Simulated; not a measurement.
# Residual resistivity of an alloy: Al(111) with 4 layers of random Al-Ru, 2x2

Wanted: resistance against the alloy's length, first Al(111) with 4 layers of random Al-Ru, 2x2.

Method: plane-wave DFT, PBE, PAW files; ballistic transport by layer matching (Landauer), zero bias; PAW set soft_1.

## Step 1: The structure

The cell holds 40 atoms: 36 Al and 4 Ru. Cell: a = 5.725 Å, b = 5.725 Å, c = 23.429 Å, α = 93.5°, β = 86.5°, γ = 120.0°. It derives from Al. Regions: lead, 24 atoms (24 Al); scattering region, 16 atoms (4 Ru and 12 Al). The structure is stacked along c, and the current runs across the ab planes.

## Step 2: With 4 alloy layers

In 4 layers a share of 0.25 of the sites is given to Ru at random. The layers about the cell's end stay perfect and serve as the lead. Disorder leaves little or no symmetry, which makes such runs dear. Energies from -0.05 to 0.05 eV in steps of 0.05 eV are too few for the program's thermal sum, so it prints no conductance; for a metal the transmission near the Fermi level serves, at a fraction of the cost.

input.yaml

```yaml
crystal:
  lattice:
    - [5.7246940741, 0.0, 0.0]
    - [-2.862347037, 4.957730497, 0.0]
    - [1.4311735185, -0.8262884162, 23.3709656917]
  atoms:
    - { symbol: Al, position: [0.9916666667, 0.0083333333, 0.05] }
    - { symbol: Al, position: [0.9916666667, 0.5083333333, 0.05] }
    - { symbol: Al, position: [0.4916666667, 0.0083333333, 0.05] }
    - { symbol: Al, position: [0.4916666667, 0.5083333333, 0.05] }
    - { symbol: Al, position: [0.1416666667, 0.3583333333, 0.15] }
    - { symbol: Al, position: [0.1416666667, 0.8583333333, 0.15] }
    - { symbol: Al, position: [0.6416666667, 0.3583333333, 0.15] }
    - { symbol: Al, position: [0.6416666667, 0.8583333333, 0.15] }
    - { symbol: Al, position: [0.2916666667, 0.2083333333, 0.25] }
    - { symbol: Al, position: [0.2916666667, 0.7083333333, 0.25] }
    - { symbol: Al, position: [0.7916666667, 0.2083333333, 0.25] }
    - { symbol: Al, position: [0.7916666667, 0.7083333333, 0.25] }
    - { symbol: Ru, position: [0.9416666667, 0.0583333333, 0.35] }
    - { symbol: Al, position: [0.9416666667, 0.5583333333, 0.35] }
    - { symbol: Al, position: [0.4416666667, 0.0583333333, 0.35] }
    - { symbol: Al, position: [0.4416666667, 0.5583333333, 0.35] }
    - { symbol: Al, position: [0.0916666667, 0.4083333333, 0.45] }
    - { symbol: Al, position: [0.0916666667, 0.9083333333, 0.45] }
    - { symbol: Ru, position: [0.5916666667, 0.4083333333, 0.45] }
    - { symbol: Al, position: [0.5916666667, 0.9083333333, 0.45] }
    - { symbol: Al, position: [0.2416666667, 0.2583333333, 0.55] }
    - { symbol: Al, position: [0.2416666667, 0.7583333333, 0.55] }
    - { symbol: Al, position: [0.7416666667, 0.2583333333, 0.55] }
    - { symbol: Al, position: [0.7416666667, 0.7583333333, 0.55] }
    - { symbol: Ru, position: [0.8916666667, 0.1083333333, 0.65] }
    - { symbol: Al, position: [0.8916666667, 0.6083333333, 0.65] }
    - { symbol: Al, position: [0.3916666667, 0.1083333333, 0.65] }
    - { symbol: Ru, position: [0.3916666667, 0.6083333333, 0.65] }
    - { symbol: Al, position: [0.0416666667, 0.4583333333, 0.75] }
    - { symbol: Al, position: [0.0416666667, 0.9583333333, 0.75] }
    - { symbol: Al, position: [0.5416666667, 0.4583333333, 0.75] }
    - { symbol: Al, position: [0.5416666667, 0.9583333333, 0.75] }
    - { symbol: Al, position: [0.1916666667, 0.3083333333, 0.85] }
    - { symbol: Al, position: [0.1916666667, 0.8083333333, 0.85] }
    - { symbol: Al, position: [0.6916666667, 0.3083333333, 0.85] }
    - { symbol: Al, position: [0.6916666667, 0.8083333333, 0.85] }
    - { symbol: Al, position: [0.8416666667, 0.1583333333, 0.95] }
    - { symbol: Al, position: [0.8416666667, 0.6583333333, 0.95] }
    - { symbol: Al, position: [0.3416666667, 0.1583333333, 0.95] }
    - { symbol: Al, position: [0.3416666667, 0.6583333333, 0.95] }
kpoints:
  mp_grid: { grid: [5, 5, 1] }
hamiltonian:
  xc: pbe
  pseudopotentials: { kind: paw, paw: { folder: soft_1 } }
scf:
  occupations: { method: fermi_dirac, width: 0.1 }
output:
  transmission:
    leads: [[0, 4]]
    kmesh: [10, 10]
    e_range: [-0.05, 0.05]
    de: 0.05
  write_potential: true
  write_density: true
  volumetric_format: npy
```

On the command line:

```console
$ dft run input.yaml --threads 4 --pin off --max-ram 15360MiB --backend cpu --events-out ev --progress --plain --runs-dir out
```

Numbers of over 12 decimals in the logs are rounded to 6 here.

The log of the run:

```text
Engine: dft, aarch64-unknown-linux-gnu
Pseudopotentials: kind: paw
Pseudopotential: Al, paw, valence charge 3, recommended cutoff 420 eV (normal), soft_1/Al.paw
Pseudopotential: Ru, paw, valence charge 16, recommended cutoff 420 eV (normal), soft_1/Ru.paw
Functional definition: PBE
  parameter kappa = 0.804
  parameter beta = 0.066725
  exchange = pbe_x(kappa = kappa, mu = beta*pi^2/3)
  correlation = pbe_c(beta = beta)
Crystal: 40 atoms, lattice volume = 663.303 Å³
Basis set: ecut = 420 eV, 13043 PW (Γ)
Bands: 126, of which v1, the nominal top of the filled ones, is band 86 counted from 1 (85 counted from 0)
Symmetry: 2 space group operations
Space group: Cm (ITA 8), of the structure as read, at distance tolerance 8.7e-5 Å
k-points: 9 of 25 (time reversal used)
Non-local potential: Al, projectors of the file, l = 0: 2, l = 1: 2, l = 2: 1
Non-local potential: Ru, projectors of the file, l = 0: 3, l = 1: 2, l = 2: 2, l = 3: 1
PAW form: soft (Blöchl's): semilocal exchange-correlation on the pseudo side does not see the compensation charge
PAW one-centre angular grid: Al, 110 points (default); XC on 64 Gauss nodes
PAW one-centre angular grid: Ru, 590 points (default); XC on 64 Gauss nodes
Initial density: superposition of atomic densities (chi_scale 0.1, normalization cell, long waves of neutral atoms (reshape's long-wave potential 4.61 eV rms, cloud 2.67 Å wide))
Initial wavefunctions: pseudopotential atomic-orbital guess
Functional: x = pbe(κ = 0.804, μ = 0.219515), c = pbe(β = 0.066725)
SCF iter   1: F=—  HF=-42893.705515 eV  |F-HF|=—  |Δ(HF+E_count)|=         —  Δρ=1.40e-1  dr2=6.87e2  ethr=3.10e-3  ⟨swp⟩=7.0  Hψ=5095  notcnv=0  defer=5
preconditioner: auto → Kerker (q_TF=auto, 2.179 Å⁻¹)  [metal: Δε(μ)=0.033 eV  Ē_g=6.251 eV  σ=0.100 eV  W_gap=0.08  n_scr=94 (ndim 8)  ℏωp=17.1 eV  f_vac=0.000  D(μ)=23.27/eV (n_scr^D=172)]
SCF iter   2: F=—  HF=-42872.371332 eV  |F-HF|=—  |Δ(HF+E_count)|=    2.13e1  Δρ=5.80e-2  dr2=1.04e2  ethr=3.10e-3  ⟨swp⟩=3.3  Hψ=2650  notcnv=0  defer=34
SCF iter   3: F=—  HF=-42869.246252 eV  |F-HF|=—  |Δ(HF+E_count)|=    3.13e0  Δρ=2.30e-2  dr2=1.35e1  ethr=3.10e-3  ⟨swp⟩=3.3  Hψ=2015  notcnv=0  defer=35
SCF iter   4: F=—  HF=-42868.745509 eV  |F-HF|=—  |Δ(HF+E_count)|=   5.01e-1  Δρ=3.62e-3  dr2=2.01e-1  ethr=3.10e-3  ⟨swp⟩=2.0  Hψ=1482  notcnv=0  defer=44
SCF iter   5: F=—  HF=-42868.715373 eV  |F-HF|=—  |Δ(HF+E_count)|=   3.01e-2  Δρ=1.67e-3  dr2=4.11e-2  ethr=1.17e-4  ⟨swp⟩=1.9  Hψ=1591  notcnv=0  defer=65
SCF iter   6: F=—  HF=-42868.711640 eV  |F-HF|=—  |Δ(HF+E_count)|=   3.73e-3  Δρ=7.85e-4  dr2=1.37e-2  ethr=2.39e-5  ⟨swp⟩=1.0  Hψ=1063  notcnv=0  defer=65
SCF iter   7: F=—  HF=-42868.711209 eV  |F-HF|=—  |Δ(HF+E_count)|=   4.31e-4  Δρ=1.48e-4  dr2=7.81e-4  ethr=7.97e-6  ⟨swp⟩=1.0  Hψ=1063  notcnv=0  defer=65
SCF iter   8: F=—  HF=-42868.711207 eV  |F-HF|=—  |Δ(HF+E_count)|=   1.79e-6  Δρ=1.32e-4  dr2=6.23e-4  ethr=4.54e-7  ⟨swp⟩=1.0  Hψ=1063  notcnv=0  defer=65
SCF iter   9: F=—  HF=-42868.711218 eV  |F-HF|=—  |Δ(HF+E_count)|=   1.12e-5  Δρ=1.38e-5  dr2=6.26e-6  ethr=3.62e-7  ⟨swp⟩=1.0  Hψ=1063  notcnv=0  defer=65
SCF iter  10: F=—  HF=-42868.711272 eV  |F-HF|=—  |Δ(HF+E_count)|=   5.38e-5  Δρ=1.22e-5  dr2=7.47e-6  ethr=3.64e-9  ⟨swp⟩=1.0  Hψ=1117  notcnv=0  defer=65
SCF iter  11: F=-42868.711272 eV  HF=-42868.711272 eV  |F-HF|=2.25e-8  |Δ(HF+E_count)|=   1.24e-7  Δρ=6.83e-7  dr2=2.43e-8  ethr=5.81e-11  ⟨swp⟩=11.8  Hψ=3849  notcnv=0
SCF 1 converged in 11 iterations: F = -42868.711272 eV  dr2 = 2.43e-8
  greatest PAW one-centre occupation: 1.000 electrons in one spin orbital (limit 2), on the Ru atom at site 18 (counted from 0), in its partial waves of l = 0
transmission: 111 of 1054 steps passed
transmission: 213 of 1054 steps passed
[...]
transmission: 1054 of 1054 steps passed
SCF converged after 11 iterations
Free energy (F): -42868.711272 eV
Harris-Foulkes:  -42868.711272 eV  (|F-HF|=2.25e-8)
Internal energy: -42868.036547 eV  (E = F + TS)
E sigma→0 (E₀):  -42868.373910 eV
Entropy (-TS):   -0.674725 eV (-16.868 meV/atom)
Fermi energy:    8.903503 eV
--- Per-component energies (eV) ---
  E_band       = -605.967901
  E_kinetic    = 2632.725240
  E_local      = -20318.841242  (includes V_loc(G=0)·N_el)
  E_nonlocal   = 2017.384172
  E_hartree    = 9117.949808
  E_xc         = -2025.765500
  E_vxc        = -1895.522021  (∫ρ·V_xc dr)
  E_paw        = -30908.493774  (= ΣΔE_a)
  E_vpaw       = -1277.637010  (= ΣTr[D̂ρ^β])
  E_aug_tail   = 0.002684  (compensation charges beyond the density's cutoff)
  E_ewald      = -3382.997937
  E_smearing   = -0.674725  (= −TS)
  E_closure    = -0.000000  (closes the sum)
  Σ components = -42868.711272   (vs F -42868.711272, Δ=0.00e0)
--- Band table (eV; the first three rows and the last of 9) ---
  k-point 0: bands = [... 82 lower, 8.0909, 8.1533, 8.2496, 8.2635, 8.3111, 8.6051, 8.6771, 8.8190, ... 36 higher]
  k-point 1: bands = [... 82 lower, 8.2632, 8.3135, 8.4688, 8.5556, 8.6473, 8.7061, 8.7756, 8.8515, ... 36 higher]
  k-point 2: bands = [... 82 lower, 8.7901, 8.9257, 8.9477, 9.0332, 9.0844, 9.1044, 9.2480, 9.3291, ... 36 higher]
  k-point 8: bands = [... 82 lower, 8.8838, 8.8966, 9.0067, 9.0715, 9.1383, 9.1821, 9.2682, 9.3337, ... 36 higher]
--- Transmission ---
  basis      : 253 plane waves across, 34 finite elements along
  points     : 31, standing for a mesh of 10 x 10
  energies   : 3 from -0.050000 to 0.050000 eV about the Fermi level, 0.050000 eV apart; the leads are filled to 0.000000 eV, and channels, transmission and decay are at 0.000000 eV
  crystal 0  : Al4, at the sites [0, 4], period 2.3371 Å, over 14.02 Å; its Hamiltonian steps by up to 25.3 meV: too much for a lead, lay more layers or, if its atoms are ordered, name the step of that order
    offset         : up to 0.0000 Å between an atom of the period and one for which it stands
    channels       : 5.590000e0 a spin
    conductance    : none, the energies end too early or step too widely for 300 K: set another output.transmission.e_range or a lower de, or, where they end at an eighth of basis.ecutwfc, a higher one
  junction   : crystal 0 to crystal 0, 0.70 to 21.73 Å
    transmission   : 2.052778e0 a spin
    conductance    : none, the energies end too early or step too widely for 300 K: set another output.transmission.e_range or a lower de, or, where they end at an eighth of basis.ecutwfc, a higher one
```

Run time: 4 min. Hardware: 4 threads of Arm Neoverse V1, shared host; peak memory 2 GiB.

Numbers from this step:

```
free energy                                    : -42868.7113 eV
energy at zero smearing                        : -42868.3739 eV
Fermi energy                                   : 8.904 eV
cell area                                      : 28.38 Å²
transmission per spin nearest the Fermi level  : 2.053
open channels per spin nearest the Fermi level : 5.59
step of the lead's potential                   : 25.3 meV
```

Per spin. Transmission, zone mean against energy, zero at the Fermi level:

```csv
energy (eV),"transmission, zone mean"
-0.0500,2.07
0.0000,2.05
0.0500,2.03
```

Per spin. Table of open channels, zone mean, lead by energy, zero at the Fermi level:

```csv
energy (eV),"open channels, zone mean, lead"
-0.0500,5.41
0.0000,5.59
0.0500,5.43
```

Transmission over k1 and k2. At 0.0000 eV from the Fermi level.

Ten even steps from '0' (0.86) to '9' (2.57):
```
8976788564
7788787756
7685557775
8775234778
7885303588
8877432577
7577755586
7657787887
8465887679
7877878778
```
Columns: k1 (b1) from -0.5 to 0.4; rows upwards: k2 (b2) from -0.5 to 0.4.

Open channels over k1 and k2. At 0.0000 eV from the Fermi level.

Ten even steps from '_' (3.00) to '@' (8.00):
```
==****@@****==__::__
::**==%%%%==**::::::
::@@%%%%%%%%%%@@::__
==**%%%%****%%%%**==
::**==%%**%%**%%==**
====**%%%%****%%%%**
::__::@@%%%%%%%%%%@@
::::::::**==%%%%==**
==__::__==****@@****
::==::::==::==::::==
```
Columns: k1 (b1) from -0.5 to 0.4; rows upwards: k2 (b2) from -0.5 to 0.4.

Over the solved energies the transmission per spin lies between 2.03 and 2.07, out of 5.48 channels of the lead on average (up to 5.59). The log calls the step of a lead's potential too much.

## Step 3: With 8 alloy layers

In 8 layers a share of 0.25 of the sites is given to Ru at random. A fresh draw is used; the growth of the resistance with length is what counts.

System of this step: Al(111) with 8 layers of random Al-Ru, 2x2. The cell holds 56 atoms: 48 Al and 8 Ru. Its edges and angles: a = 5.725 Å, b = 5.725 Å, c = 32.761 Å, α = 87.5°, β = 92.5°, γ = 120.0°. It derives from Al. Regions: lead, 24 atoms (24 Al); scattering region, 32 atoms (24 Al and 8 Ru). The structure is stacked along c, and the current runs across the ab planes.

input.yaml

```yaml
crystal:
  lattice:
    - [5.7246940741, 0.0, 0.0]
    - [-2.862347037, 4.957730497, 0.0]
    - [-1.4311735185, 0.8262884162, 32.7193519684]
  atoms:
    - { symbol: Al, position: [0.005952381, 0.994047619, 0.0357142857] }
    - { symbol: Al, position: [0.005952381, 0.494047619, 0.0357142857] }
    - { symbol: Al, position: [0.505952381, 0.994047619, 0.0357142857] }
    - { symbol: Al, position: [0.505952381, 0.494047619, 0.0357142857] }
    - { symbol: Al, position: [0.1845238095, 0.3154761905, 0.1071428571] }
    - { symbol: Al, position: [0.1845238095, 0.8154761905, 0.1071428571] }
    - { symbol: Al, position: [0.6845238095, 0.3154761905, 0.1071428571] }
    - { symbol: Al, position: [0.6845238095, 0.8154761905, 0.1071428571] }
    - { symbol: Al, position: [0.3630952381, 0.1369047619, 0.1785714286] }
    - { symbol: Al, position: [0.3630952381, 0.6369047619, 0.1785714286] }
    - { symbol: Al, position: [0.8630952381, 0.1369047619, 0.1785714286] }
    - { symbol: Al, position: [0.8630952381, 0.6369047619, 0.1785714286] }
    - { symbol: Al, position: [0.0416666667, 0.9583333333, 0.25] }
    - { symbol: Al, position: [0.0416666667, 0.4583333333, 0.25] }
    - { symbol: Al, position: [0.5416666667, 0.9583333333, 0.25] }
    - { symbol: Al, position: [0.5416666667, 0.4583333333, 0.25] }
    - { symbol: Al, position: [0.2202380952, 0.2797619048, 0.3214285714] }
    - { symbol: Al, position: [0.2202380952, 0.7797619048, 0.3214285714] }
    - { symbol: Al, position: [0.7202380952, 0.2797619048, 0.3214285714] }
    - { symbol: Al, position: [0.7202380952, 0.7797619048, 0.3214285714] }
    - { symbol: Al, position: [0.3988095238, 0.1011904762, 0.3928571429] }
    - { symbol: Ru, position: [0.3988095238, 0.6011904762, 0.3928571429] }
    - { symbol: Al, position: [0.8988095238, 0.1011904762, 0.3928571429] }
    - { symbol: Al, position: [0.8988095238, 0.6011904762, 0.3928571429] }
    - { symbol: Ru, position: [0.0773809524, 0.9226190476, 0.4642857143] }
    - { symbol: Al, position: [0.0773809524, 0.4226190476, 0.4642857143] }
    - { symbol: Al, position: [0.5773809524, 0.9226190476, 0.4642857143] }
    - { symbol: Ru, position: [0.5773809524, 0.4226190476, 0.4642857143] }
    - { symbol: Ru, position: [0.255952381, 0.244047619, 0.5357142857] }
    - { symbol: Al, position: [0.255952381, 0.744047619, 0.5357142857] }
    - { symbol: Al, position: [0.755952381, 0.244047619, 0.5357142857] }
    - { symbol: Al, position: [0.755952381, 0.744047619, 0.5357142857] }
    - { symbol: Al, position: [0.4345238095, 0.0654761905, 0.6071428571] }
    - { symbol: Al, position: [0.4345238095, 0.5654761905, 0.6071428571] }
    - { symbol: Al, position: [0.9345238095, 0.0654761905, 0.6071428571] }
    - { symbol: Al, position: [0.9345238095, 0.5654761905, 0.6071428571] }
    - { symbol: Al, position: [0.1130952381, 0.8869047619, 0.6785714286] }
    - { symbol: Ru, position: [0.1130952381, 0.3869047619, 0.6785714286] }
    - { symbol: Al, position: [0.6130952381, 0.8869047619, 0.6785714286] }
    - { symbol: Al, position: [0.6130952381, 0.3869047619, 0.6785714286] }
    - { symbol: Ru, position: [0.2916666667, 0.2083333333, 0.75] }
    - { symbol: Al, position: [0.2916666667, 0.7083333333, 0.75] }
    - { symbol: Ru, position: [0.7916666667, 0.2083333333, 0.75] }
    - { symbol: Ru, position: [0.7916666667, 0.7083333333, 0.75] }
    - { symbol: Al, position: [0.4702380952, 0.0297619048, 0.8214285714] }
    - { symbol: Al, position: [0.4702380952, 0.5297619048, 0.8214285714] }
    - { symbol: Al, position: [0.9702380952, 0.0297619048, 0.8214285714] }
    - { symbol: Al, position: [0.9702380952, 0.5297619048, 0.8214285714] }
    - { symbol: Al, position: [0.1488095238, 0.8511904762, 0.8928571429] }
    - { symbol: Al, position: [0.1488095238, 0.3511904762, 0.8928571429] }
    - { symbol: Al, position: [0.6488095238, 0.8511904762, 0.8928571429] }
    - { symbol: Al, position: [0.6488095238, 0.3511904762, 0.8928571429] }
    - { symbol: Al, position: [0.3273809524, 0.1726190476, 0.9642857143] }
    - { symbol: Al, position: [0.3273809524, 0.6726190476, 0.9642857143] }
    - { symbol: Al, position: [0.8273809524, 0.1726190476, 0.9642857143] }
    - { symbol: Al, position: [0.8273809524, 0.6726190476, 0.9642857143] }
kpoints:
  mp_grid: { grid: [5, 5, 1] }
hamiltonian:
  xc: pbe
  pseudopotentials: { kind: paw, paw: { folder: soft_1 } }
scf:
  occupations: { method: fermi_dirac, width: 0.1 }
output:
  transmission:
    leads: [[0, 4]]
    kmesh: [10, 10]
    e_range: [-0.05, 0.05]
    de: 0.05
  write_potential: true
  write_density: true
  volumetric_format: npy
```

The log of the run:

```text
[...]
Crystal: 56 atoms, lattice volume = 928.624 Å³
Basis set: ecut = 420 eV, 18271 PW (Γ)
Bands: 192, of which v1, the nominal top of the filled ones, is band 136 counted from 1 (135 counted from 0)
Symmetry: 1 space group operations
[...]
k-points: 13 of 25 (time reversal used)
[...]
SCF iter   1: F=—  HF=-72877.594512 eV  |F-HF|=—  |Δ(HF+E_count)|=         —  Δρ=1.49e-1  dr2=1.81e3  ethr=3.10e-3  ⟨swp⟩=6.7  Hψ=10738  notcnv=0  defer=11
[...]
SCF iter  12: F=-72834.191841 eV  HF=-72834.191841 eV  |F-HF|=3.64e-9  |Δ(HF+E_count)|=   9.46e-9  Δρ=5.66e-7  dr2=4.71e-9  ethr=3.68e-11  ⟨swp⟩=12.5  Hψ=7737  notcnv=0
SCF 1 converged in 12 iterations: F = -72834.191841 eV  dr2 = 4.71e-9
[...]
transmission: 255 of 2548 steps passed
transmission: 513 of 2548 steps passed
[...]
transmission: 2548 of 2548 steps passed
SCF converged after 12 iterations
Free energy (F): -72834.191841 eV
[...]
Internal energy: -72832.991413 eV  (E = F + TS)
E sigma→0 (E₀):  -72833.591627 eV
Entropy (-TS):   -1.200428 eV (-21.436 meV/atom)
Fermi energy:    9.285351 eV
[...]
--- Band table (eV; the first three rows and the last of 13) ---
  k-point 0: bands = [... 132 lower, 8.8355, 8.8551, 8.9254, 8.9619, 8.9742, 9.0120, 9.1312, 9.1715, ... 52 higher]
  k-point 1: bands = [... 132 lower, 8.8363, 8.9118, 8.9681, 9.0074, 9.1288, 9.1752, 9.2187, 9.2385, ... 52 higher]
  k-point 2: bands = [... 132 lower, 9.2604, 9.2925, 9.3328, 9.3576, 9.3733, 9.4198, 9.4700, 9.5493, ... 52 higher]
  k-point 12: bands = [... 132 lower, 9.1184, 9.1675, 9.2299, 9.2713, 9.3556, 9.3660, 9.4033, 9.4589, ... 52 higher]
--- Transmission ---
  basis      : 253 plane waves across, 49 finite elements along
  points     : 52, standing for a mesh of 10 x 10
[...]
channels       : 5.590000e0 a spin
[...]
junction   : crystal 0 to crystal 0, 3.04 to 33.42 Å
    transmission   : 1.379688e0 a spin
[...]
```

It took 10 min on 4 threads; peak memory 4.1 GiB.

Numbers from this step:

- free energy: -72834.1918 eV
- energy at zero smearing: -72833.5916 eV
- Fermi energy: 9.285 eV
- transmission per spin nearest the Fermi level: 1.380
- step of the lead's potential: 19 meV

Per spin. Table of transmission, zone mean by energy, zero at the Fermi level:

```csv
energy (eV),"transmission, zone mean"
-0.0500,1.38
0.0000,1.38
0.0500,1.37
```

Over the solved energies the transmission per spin lies between 1.37 and 1.38, out of 5.49 channels of the lead on average (up to 5.59).

(Continued in part 2 of 2.)

[Logs are printed without paths, hosts, clocks, repeated set-up lines and the standing remarks that a program may print on its own settings, such as how far it seeks lower states.]

[Hosts, paths, dates, database ids (printed as entryN), source tags and the programs' standing remarks are cut or masked in the printed files.]
